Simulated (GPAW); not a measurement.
## rock-salt (TiN)₁₋ₓ(ZrN)ₓ at x = 0.5: the N K absorption edge

The cell holds 16 atoms: 4 Ti, 8 N and 4 Zr. Its edges and angles: a = 6.235 Å, b = 6.235 Å, c = 6.235 Å, α = 60.0°, β = 60.0°, γ = 60.0°. 16-atom rock-salt cell, 4 of 8 Ti sites taken by Zr at random, lattice constants typed for the ends and interpolated (Vegard), atoms relaxed.

| Quantity | Value |
| --- | --- |
| method | X-ray absorption from dipole matrix elements to empty bands, plane-wave PAW PBE (and 2 further levels or steps) |
| program | GPAW 26.7.0 |
| settings of one run | absorber element N, edge K, core hole XCH, cutoff 500 eV, 4×4×4 k-mesh, smearing width 0.1 eV, charge keyword -1 e, hole distance 6.235 Å, k mesh spectrum 6×6×6, empty bands 130, core width tabulated 0.1163 eV |
| cost | 6 runs, 39 min in all on 4 MPI ranks of Intel Xeon Platinum 8223CL at 3.00GHz (Skylake/Cascade Lake), shared host (the runs of this entry) |
| notes | The holes are only 6.2 Å apart, so the shape is probably not converged with cell size; no larger cell was run here. |
| absorber and edge | N K, atom 2 of the ground-state input (counted from 1) |
| surroundings | 1 Ti at 2.15 Å, 2 Zr at 2.20 Å, 2 Ti at 2.21 Å and 1 Zr at 2.26 Å (distorted octahedral) |
| highest intensity below 16 eV | 2.5 eV above the zero, height 2.19 |
| photon energy of the zero, with the added terms | 397.5 eV (raw 405.3 eV; uncertain by a few eV) |

The N K edge of atom 2, with 1 Ti at 2.15 Å, 2 Zr at 2.20 Å, 2 Ti at 2.21 Å and 1 Zr at 2.26 Å (distorted octahedral), has its highest intensity of the first 16 eV at 2.5 eV above the zero, near 400 eV in photon energy (uncertain by a few eV), 2.2 times the mean level of the first 20 eV (Gaussian full width 0.9 eV up to 4 eV, rising linearly to 3.5 eV at 25 eV). At the N K edge of atom 2 polarisation matters most near 2.4 eV, where the curves differ by 3.0 on this scale.

[Hosts, paths, dates, database ids (printed as entryN), source tags and the programs' standing remarks are cut or masked in the printed files.]

[Lists of maxima count a maximum above −3 eV only where it reaches 4 % of the highest in the window and stands out from its surroundings by 2 % of it (1.5 % where it reaches 55 %); shoulders and weaker maxima are passed over, and of the rest the first, up to two pre-edge ones and the few strongest are named.]
